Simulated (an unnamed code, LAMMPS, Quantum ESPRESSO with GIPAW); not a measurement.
# From local structure to NMR parameters in B18O27

The model is a borate glass of 45 atoms, B18O27, relaxed by DFT.

```xyz
45
Lattice="8.3898 0.4657 0.1332 0.4657 8.0093 0.2193 0.1332 0.2193 7.7893" Properties=species:S:1:pos:R:3 pbc="T T T"
B     4.3970    3.6758    0.3250
B     2.1969    4.0994    4.5925
B     9.0006    8.8519    4.6019
B     2.3365    5.8168    2.6355
B     4.2273    6.3561    5.0224
B     6.3122    1.5668    5.3552
B     4.1971    2.8998    5.6866
B     5.1510    6.0690    0.7378
B     4.6001    1.6951    1.6193
B     8.4501    4.3395    6.1614
B     0.4605    0.8275    1.7904
B     1.9210    6.8298    6.1900
B     5.6674    0.5454    7.6222
B     8.2183    3.5016    0.8131
B     3.9657    7.7297    3.0339
B     6.4068    4.8863    4.7976
B     6.6800    4.9956    2.2663
B     1.1257    6.6543    0.8192
O     5.8014    6.0017    1.9571
O     4.4530    3.0675    1.5548
O     0.8663    7.9950    0.9283
O     0.9299    4.3093    5.0602
O     7.1102    4.5340    5.9338
O     6.3804    0.8534    6.5024
O     3.2328    6.8241    2.3002
O     7.3444    1.5190    4.4503
O     1.1622    7.7512    5.5418
O     1.1876    5.7776    1.9014
O     2.6662    4.8848    3.5646
O     5.2255    2.3227    4.9778
O     3.0023    3.1209    5.0756
O     6.9571    4.6692    3.5629
O     0.7692    0.3252    3.0390
O     3.1038    6.2666    5.7969
O     5.6591    1.1267    0.9361
O     5.3402    7.4359    7.7793
O     4.4784    5.0267    0.1793
O     1.4660    6.3236    7.3899
O     3.6889    0.9684    2.2892
O     4.4539    7.4890    4.2770
O     4.3323    3.0918    7.0311
O     5.1388    5.3468    5.0487
O     7.2881    4.4380    1.1667
O     8.8630    3.7345    7.3256
O     0.2641    2.1579    1.6356
```

Atoms are numbered through the whole cell, in this order.

```csv
atom,surroundings,further,mean bond (Å),bridge angle (°)
B1,B[3],next 3 B,1.366,136
B2,B[3],next 3 B,1.366,143
B3,B[3],next 3 B,1.366,142
B4,B[3],next 3 B,1.370,132
B5,B[3],next 3 B,1.368,141
B6,B[3],next 3 B,1.368,137
B7,B[3],next 3 B,1.367,142
B8,B[3],next 3 B,1.372,131
B9,B[3],next 3 B,1.370,128
B10,B[3],next 3 B,1.373,135
B11,B[3],next 3 B,1.369,134
B12,B[3],next 3 B,1.368,146
B13,B[3],next 3 B,1.368,133
B14,B[3],next 3 B,1.370,138
B15,B[3],next 3 B,1.367,134
B16,B[3],next 3 B,1.374,140
B17,B[3],next 3 B,1.370,134
B18,B[3],next 3 B,1.372,127
O19,bridging B-O-B,-,1.377,122
O20,bridging B-O-B,-,1.377,119
O21,bridging B-O-B,-,1.371,131
O22,bridging B-O-B,-,1.369,141
O23,bridging B-O-B,-,1.377,132
O24,bridging B-O-B,-,1.358,142
O25,bridging B-O-B,-,1.383,134
O26,bridging B-O-B,-,1.372,135
O27,bridging B-O-B,-,1.361,157
O28,bridging B-O-B,-,1.379,116
O29,bridging B-O-B,-,1.366,145
O30,bridging B-O-B,-,1.376,133
O31,bridging B-O-B,-,1.358,143
O32,bridging B-O-B,-,1.367,137
O33,bridging B-O-B,-,1.372,133
O34,bridging B-O-B,-,1.368,148
O35,bridging B-O-B,-,1.376,125
O36,bridging B-O-B,-,1.372,133
O37,bridging B-O-B,-,1.361,138
O38,bridging B-O-B,-,1.366,133
O39,bridging B-O-B,-,1.356,141
O40,bridging B-O-B,-,1.366,126
O41,bridging B-O-B,-,1.364,152
O42,bridging B-O-B,-,1.366,150
O43,bridging B-O-B,-,1.371,142
O44,bridging B-O-B,-,1.375,133
O45,bridging B-O-B,-,1.361,139
```

**Question.** What NMR parameters does DFT with PBEsol give for these sites (GIPAW shieldings, PAW field gradients)?

σ_iso holds no macroscopic shape term. C_Q is for 11B and 17O.

```csv
atom,σ_iso (ppm),span (ppm),C_Q (MHz),η_Q
B1,76.1,11.6,2.22,0.14
B2,78.8,11.5,2.33,0.02
B3,77.8,12.4,2.28,0.14
B4,75.5,20.5,2.31,0.12
B5,76.7,9.7,2.48,0.04
B6,76.3,5.6,2.24,0.20
B7,77.8,8.8,2.44,0.14
B8,74.3,4.9,2.48,0.09
B9,73.2,15.0,2.59,0.18
B10,74.1,5.5,2.46,0.07
B11,74.5,9.0,2.47,0.06
B12,78.6,11.2,2.49,0.15
B13,73.8,9.7,2.71,0.03
B14,75.5,7.6,2.45,0.05
B15,76.4,10.6,2.34,0.06
B16,75.5,10.4,2.43,0.15
B17,74.7,10.1,2.37,0.01
B18,71.7,7.1,2.65,0.07
O19,135.5,-,-5.68,0.22
O20,142.0,-,-5.60,0.31
O21,145.9,-,-5.86,0.73
O22,151.3,-,-6.51,0.76
O23,135.5,-,-5.96,0.66
O24,138.7,-,-6.48,0.19
O25,138.0,-,-6.43,0.82
O26,159.4,-,-6.14,0.75
O27,167.9,-,-7.35,0.94
O28,138.8,-,-5.51,0.50
O29,142.1,-,-6.72,0.43
O30,145.5,-,-6.08,0.44
O31,163.4,-,-7.04,0.87
O32,153.7,-,-6.54,0.66
O33,138.2,-,-6.19,0.45
O34,129.2,-,-6.89,0.77
O35,150.8,-,6.89,0.79
O36,140.3,-,-6.04,0.70
O37,156.2,-,-6.58,0.80
O38,138.0,-,-6.08,0.97
O39,141.3,-,-6.25,0.23
O40,141.0,-,-5.73,0.36
O41,143.8,-,-6.80,0.26
O42,146.3,-,-6.98,0.66
O43,147.7,-,-6.51,0.72
O44,148.7,-,-6.35,0.43
O45,151.4,-,-6.42,0.72
```

Over the 18 sites of class B[3], σ_iso rises with the mean bridging angle, by 0.33 ppm for each degree (correlation +0.90). The shares of structural units belong to this one small cell, cooled at 20 K/ps, and are not those of a real glass; strain and the lack of motion tend to raise C_Q of tetrahedral and modifier sites. In tests on four oxide crystals this set-up gave field gradients 4 to 9 % above those of a second PAW code at oxygen, and 6 % below at Al in corundum. The response used a single k-point, (¼, ¼, ¼). In tests on three oxide cells of about 25 atoms that left errors of 1 to 3.5 ppm on Si and Al, under 1 ppm on B, Li and H and 5 to 12 ppm on O (r.m.s., against a shifted 2×2×2 mesh); other nuclei were not tested. Spans missed by up to 10 ppm on Si and Al and by tens of ppm on O, so none are given for anions.

Source: calculation with the unnamed code and Quantum ESPRESSO with GIPAW.

Wall times in the study that this comes from, which may hold more runs than are used here (PBEsol, B2O3, 45 atoms), on shared hosts:

| program | run | k-mesh | cutoff | hardware | wall time |
| --- | --- | --- | --- | --- | --- |
| unnamed code | SCF and fields at the nuclei | 2×2×2 | 420 eV | 4 threads of Arm Neoverse V1 | 20 s |

Each time is that of one step. Some steps read the files of earlier runs, which need not all be listed here.

[Logs are printed without paths, hosts, clocks, repeated set-up lines and the standing remarks that a program may print on its own settings, such as how far it seeks lower states.]

[Hosts, paths, dates, database ids (printed as entryN), source tags and the programs' standing remarks are cut or masked in the printed files.]

[Where a shifted k mesh is named, it is that of the shielding runs; field gradients and relaxations by the unnamed code can have run on the unshifted mesh.]

[This study's Quantum ESPRESSO runs used a patched development version (8.0dev).]
